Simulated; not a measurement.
Computed results, one entry a study.

### The Hf2NS2 MXene monolayer between two gates

The cell holds 5 atoms: 2 S, 2 Hf and 1 N. Its edges and angles: a = 3.383 Å, b = 3.383 Å, c = 41.870 Å, α = 90.0°, β = 90.0°, γ = 120.0°. Vacuum lies along c.

```
method                                         : plane-wave DFT, PBE-D3(BJ), built-in PAW (and 1 further level or step)
program                                        : unnamed code
settings of one run                            : cutoff 420 eV, 54×54×1 k-mesh, Fermi-Dirac occupations, smearing width 0.02585 eV, 1 layers, stack Hf2NS2 MXene monolayer, gates two, alike, added electrons 0, PAW set soft 2, distance from the layer to a gate 5 Å
cost                                           : 12 runs, 38 min in all on 4 threads of Arm Neoverse V1, shared host (the runs of this entry)
notes                                          : The program’s warnings: xc potential rough in thin density. The first relaxation ran with spin and lost its moment, and the later runs have none; other magnetic states were not tried. Spin-orbit coupling is left out, which matters for the bands of elements this heavy. The MXene’s terminations sit over the metal atoms of its far layer; the site over carbon or nitrogen, which some compounds prefer, was not run.
gap with uncharged gates                       : none
gate voltage at 15×10¹³ holes per cm²          : -5.67 V
gate voltage at 15×10¹³ electrons per cm²      : +5.52 V
total capacitance near 11.5×10¹³ holes per cm² : 4.22 µF/cm²
```

Putting 15×10¹³ holes per cm² on the layer takes -5.67 V on the gates; how far the Fermi level moves against the bands is taken for single layers without spin and with an even electron count alone. Plates 5 Å apart on both sides would give 3.54 µF/cm² in vacuum; the computed total runs from 4.2 to 4.39 µF/cm². A value over that of the plates means that the screening charge has its centre outside the outer atoms; a low density of states works the other way.

[Logs are printed without paths, hosts, clocks, repeated set-up lines and the standing remarks that a program may print on its own settings, such as how far it seeks lower states.]

[Hosts, paths, dates, database ids (printed as entryN), source tags and the programs' standing remarks are cut or masked in the printed files.]

[Maps of the electrostatic potential energy from the program leave out the sawtooth potential of an applied field or a dipole correction, so their vacuum need not be flat; planar profiles and work functions include it.]
